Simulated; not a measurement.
## What other settings do to the phonons of (BaO)1(AgCl)3 [001] superlattice, started as rocksalt type

Wanted: the effect of changed and faulty phonon settings on (BaO)1(AgCl)3 [001] superlattice, started as rocksalt type.

Method: DFT PBE, scalar-relativistic, plane waves, PAW.

Report form: the programs' logs are mostly left out.

The structure was built from a prototype and need not be the compound's stable phase.

### Step 1. Set-up

It takes space group P4/mmm (No. 123, tetragonal). Conventional cell: a = 3.854 Å, b = 3.854 Å, c = 12.106 Å, α = 90.00°, β = 90.00°, γ = 90.00°. Ag has 1 O at 2.43 Å and 4 Cl at 2.80 Å nearest. Ag has 6 Cl at 2.72 to 2.97 Å nearest. Ba has 4 O at 2.72 Å and 2 Cl at 3.08 Å nearest. Nearest to Cl lie 5 Ag at 2.80 to 2.97 Å and 1 Ba at 3.08 Å. Nearest to Cl lie 4 Ag at 2.72 Å. Nearest to O lie 2 Ag at 2.43 Å and 4 Ba at 2.72 Å. Farther neighbours and most contacts between anions are not listed.

Structure file:

```cif
data_structure
_symmetry_space_group_name_H-M 'P4/mmm'
_symmetry_Int_Tables_number 123
_cell_length_a 3.8535
_cell_length_b 3.8535
_cell_length_c 12.1065
_cell_angle_alpha 90.000
_cell_angle_beta 90.000
_cell_angle_gamma 90.000
_cell_volume 179.78
loop_
_atom_site_label
_atom_site_type_symbol
_atom_site_symmetry_multiplicity
_atom_site_Wyckoff_symbol
_atom_site_fract_x
_atom_site_fract_y
_atom_site_fract_z
_atom_site_occupancy
Ag1 Ag 2 h 0.50000 0.50000 0.20041 1
Ag2 Ag 1 b 0.00000 0.00000 0.50000 1
Ba1 Ba 1 a 0.00000 0.00000 0.00000 1
Cl1 Cl 2 g 0.00000 0.00000 0.25459 1
Cl2 Cl 1 d 0.50000 0.50000 0.50000 1
O1 O 1 c 0.50000 0.50000 0.00000 1
```

### Step 2. Linear response at the zone centre

The cell comes from relaxations at this level that are not shown. The zone centre is the only wavevector solved here; it holds the modes that light can see, as far as symmetry allows. No field response is asked, since the mesh shows no gap.

File input.yaml:

```yaml
crystal:
  lattice:
    - [2.7248491499, 2.7248491499, 0.0]
    - [-2.7248491499, 2.7248491499, 0.0]
    - [0.0, 0.0, 12.1064944002]
  atoms:
    - { symbol: Ag, position: [0.5, 0.5, 0.2004095299] }
    - { symbol: Ag, position: [0.0, 0.0, 0.5] }
    - { symbol: Ag, position: [0.5, 0.5, 0.7995904701] }
    - { symbol: Ba, position: [0.0, 0.0, 0.0] }
    - { symbol: Cl, position: [0.0, 0.0, 0.2545873793] }
    - { symbol: Cl, position: [0.5, 0.5, 0.5] }
    - { symbol: Cl, position: [0.0, 0.0, 0.7454126207] }
    - { symbol: O, position: [0.5, 0.5, 0.0] }
kpoints:
  mp_grid: { grid: [8, 8, 4] }
hamiltonian:
  xc: pbe
scf:
  occupations: { method: methfessel_paxton, width: 0.15 }
output:
  eigenvalues: true
phonons:
  method: dfpt
```

Started as:

```console
> dft run input.yaml --threads 8 --pin off --max-ram 14336MiB --backend cpu --events-out ev --progress --plain --runs-dir out
```

Wall time 1.9 min (8 threads of Arm Neoverse V2, shared host); peak memory 2.4 GiB; 15 min of CPU time.

Numbers from this step:

- volume per atom: 22.47 Å³
- gap on the k-mesh: 0 eV
- sum-rule residual before enforcement: 7.90e-5 eV/Å²
- point group: 4/mmm
- highest optical mode at the zone centre (no LO-TO term): 293.0 cm⁻¹
- lowest optical zone-centre mode: 22.07 cm⁻¹

Patterns of degenerate modes are one choice out of their space. Modes at Γ, with each element's share of the kinetic energy:

```
mode  frequency (cm⁻¹)  symmetry  Ag %  Ba %  Cl %  O %
   1               0.0  acoustic    55    24    18    3
   2               0.0  acoustic    55    24    18    3
   3               0.0  acoustic    55    24    18    3
   4              22.1       A2u    44     1    55    0
   5              24.3        Eu    73    11    15    1
   6              24.3        Eu    73    11    15    1
   7              41.3        Eg    83     0    17    0
   8              41.3        Eg    83     0    17    0
   9              52.9       A2u    75    13    10    2
  10              57.6        Eu    31    60     6    2
  11              57.6        Eu    31    60     6    2
  12              68.2       A1g    98     0     2    0
  13              83.3       A2u    25    37    38    0
  14              94.0        Eu    22     0    76    2
  15              94.0        Eu    22     0    76    2
  16              98.2        Eg    17     0    83    0
  17              98.2        Eg    17     0    83    0
  18             136.1        Eu    18     0    82    0
  19             136.1        Eu    18     0    82    0
  20             176.7        Eu     0     5     3   93
  21             176.7        Eu     0     5     3   93
  22             176.9       A1g     2     0    98    0
  23             178.8       A2u     0    22    77    0
  24             293.0       A2u     1     4     1   95
```

Displacements in mode 4 (22.1 cm⁻¹), the largest set to 1:
```
Ag1  0.00  0.00 -0.36
Ag2  0.00  0.00  0.16
Ag3  0.00  0.00 -0.36
Ba4  0.00  0.00  0.07
Cl5  0.00  0.00  0.20
Cl6  0.00  0.00  1.00
Cl7  0.00  0.00  0.20
O8   0.00  0.00  0.05
```

Displacements in mode 17 (98.2 cm⁻¹), the largest set to 1:
```
Ag1  0.26  0.02  0.00
Ag2  0.00  0.00  0.00
Ag3 -0.26 -0.02  0.00
Ba4  0.00  0.00  0.00
Cl5 -1.00 -0.07  0.00
Cl6  0.00  0.00  0.00
Cl7  1.00  0.07  0.00
O8   0.00  0.00  0.00
```

Before it was imposed, the acoustic sum rule was missed by 7.9e-5 eV/Å². Small misses are needed for a sound result but don't prove that mesh and cutoff are converged. The lowest optical mode is real, 22.1 cm⁻¹.

### Step 3. Test: SCF threshold 0.001 eV

The change under test: SCF threshold 0.001 eV. Left out, the threshold of a response run is 1e-10 eV or tighter, since second derivatives need a tighter ground state than energies do; the typed value is looser. Against the base run the input also has a 2×2×1 q mesh and a cap on SCF iterations.

Edit input.yaml of step 2 so:

```diff
@@ -20,2 +20,4 @@
   occupations: { method: methfessel_paxton, width: 0.15 }
+  max_iter: 80
+  convergence: { dr2_threshold: 0.001 }
 output:
@@ -24 +26,9 @@
   method: dfpt
+  qmesh: [2, 2, 1]
+  temperatures: { t_max: 1000, t_step: 50 }
+  qpath:
+    path:
+      - [[0.0, 0.0, 0.0], [0.0, 0.5, 0.0], [0.5, 0.5, 0.0], [0.0, 0.0, 0.0], [0.0, 0.0, 0.5], [0.0, 0.5, 0.5], [0.5, 0.5, 0.5], [0.0, 0.0, 0.5]]
+      - [[0.0, 0.5, 0.0], [0.0, 0.5, 0.5]]
+      - [[0.5, 0.5, 0.0], [0.5, 0.5, 0.5]]
+    npoints: 10
```

Elapsed: 4.6 min, on 8 threads; peak memory 3 GiB.

Residual by cycle:

cycle, log10 residual and a bar from the least value:
```
        1       -1.3 ##############################
        2       -1.7 ##########################
        3       -1.9 #########################
        4       -2.9 ################
        5       -3.9 #######
        6       -4.8
```

The run was cut off at its time limit.

After 6 cycles the residual stands at 1.5e-5.

The program's message: “Warning: RAYON”

The fault put into the input: an SCF threshold too loose for phonons.

### Step 4. Test: a typed displacement of 0.01 Å

The change under test: a typed displacement of 0.01 Å. A short step drowns in force noise and a long one picks up anharmonic terms. Against the base run the input also has finite displacements, to which this key belongs, in place of linear response, in the unit cell.

input.yaml, the sections that differ from step 3:

```yaml
scf:
  occupations: { method: methfessel_paxton, width: 0.15 }
phonons:
  method: fd
  supercell: [1, 1, 1]
  amplitude: 0.01
# crystal, kpoints, hamiltonian, output: as in step 3
```

Wall time 70 s (8 threads); peak memory 1.2 GiB.

This step gave:

- sum-rule residual before enforcement: 7.19e-4 eV/Å²
- highest optical mode at the zone centre (no LO-TO term): 292.9 cm⁻¹
- lowest optical zone-centre mode: 22.04 cm⁻¹

Patterns of degenerate modes are one choice out of their space. The modes at Γ (shares of kinetic energy by element, %):

```
mode  frequency (cm⁻¹)  symmetry  Ag %  Ba %  Cl %  O %
   1               0.0  acoustic    55    24    18    3
   2               0.0  acoustic    55    24    18    3
   3               0.0  acoustic    55    24    18    3
   4              22.0       A2u    44     1    55    0
   5              24.3        Eu    73    11    15    1
   6              24.3        Eu    73    11    15    1
   7              41.3        Eg    83     0    17    0
   8              41.3        Eg    83     0    17    0
   9              52.9       A2u    75    13    10    2
  10              57.6        Eu    31    60     6    2
  11              57.6        Eu    31    60     6    2
  12              68.2       A1g    98     0     2    0
  13              83.3       A2u    25    37    38    0
  14              94.0        Eu    22     0    76    2
  15              94.0        Eu    22     0    76    2
  16              98.3        Eg    17     0    83    0
  17              98.3        Eg    17     0    83    0
  18             136.1        Eu    18     0    82    0
  19             136.1        Eu    18     0    82    0
  20             176.8        Eu     0     5     3   93
  21             176.8        Eu     0     5     3   93
  22             176.9       A1g     2     0    98    0
  23             178.8       A2u     0    22    77    0
  24             292.9       A2u     1     4     1   95
```

With finite displacements and a typed displacement of 0.01 Å in place of linear response, the modes at Γ move by less than 0.1 cm⁻¹.

### Step 5. Summary of results

```yaml
highest_optical_mode_at_the_zone_centre_no_lo_to_term_base: 293 cm⁻¹
lowest_optical_zone_centre_mode_base: 22.1 cm⁻¹
highest_optical_mode_at_the_zone_centre_no_lo_to_term_a_typed_displacement_of_0p01_a: 293 cm⁻¹
lowest_optical_zone_centre_mode_a_typed_displacement_of_0p01_a: 22.0 cm⁻¹
```

What this shows: With SCF threshold 0.001 eV the run was stopped at its time limit after 273 s, which says nothing on the setting. With finite displacements and a typed displacement of 0.01 Å in place of linear response, the modes at Γ move by less than 0.1 cm⁻¹. With no gap, or one that is small against the smearing, the frequencies hang on the k mesh and the smearing, most of all near Kohn anomalies. A semilocal functional can close a gap that the real compound would have, so the metallic treatment may be an artefact of the level. Spin-orbit coupling is left out, which can matter for the heavy elements here. The starting cell was built on a prototype and not taken from a measurement, so the phase need not exist. These are harmonic frequencies at zero temperature: anharmonic shifts, linewidths and thermal expansion are left out.

[Logs are printed without paths, hosts, clocks, repeated set-up lines and the standing remarks that a program may print on its own settings, such as how far it seeks lower states.]

[Hosts, paths, dates, database ids (printed as entryN), source tags and the programs' standing remarks are cut or masked in the printed files.]
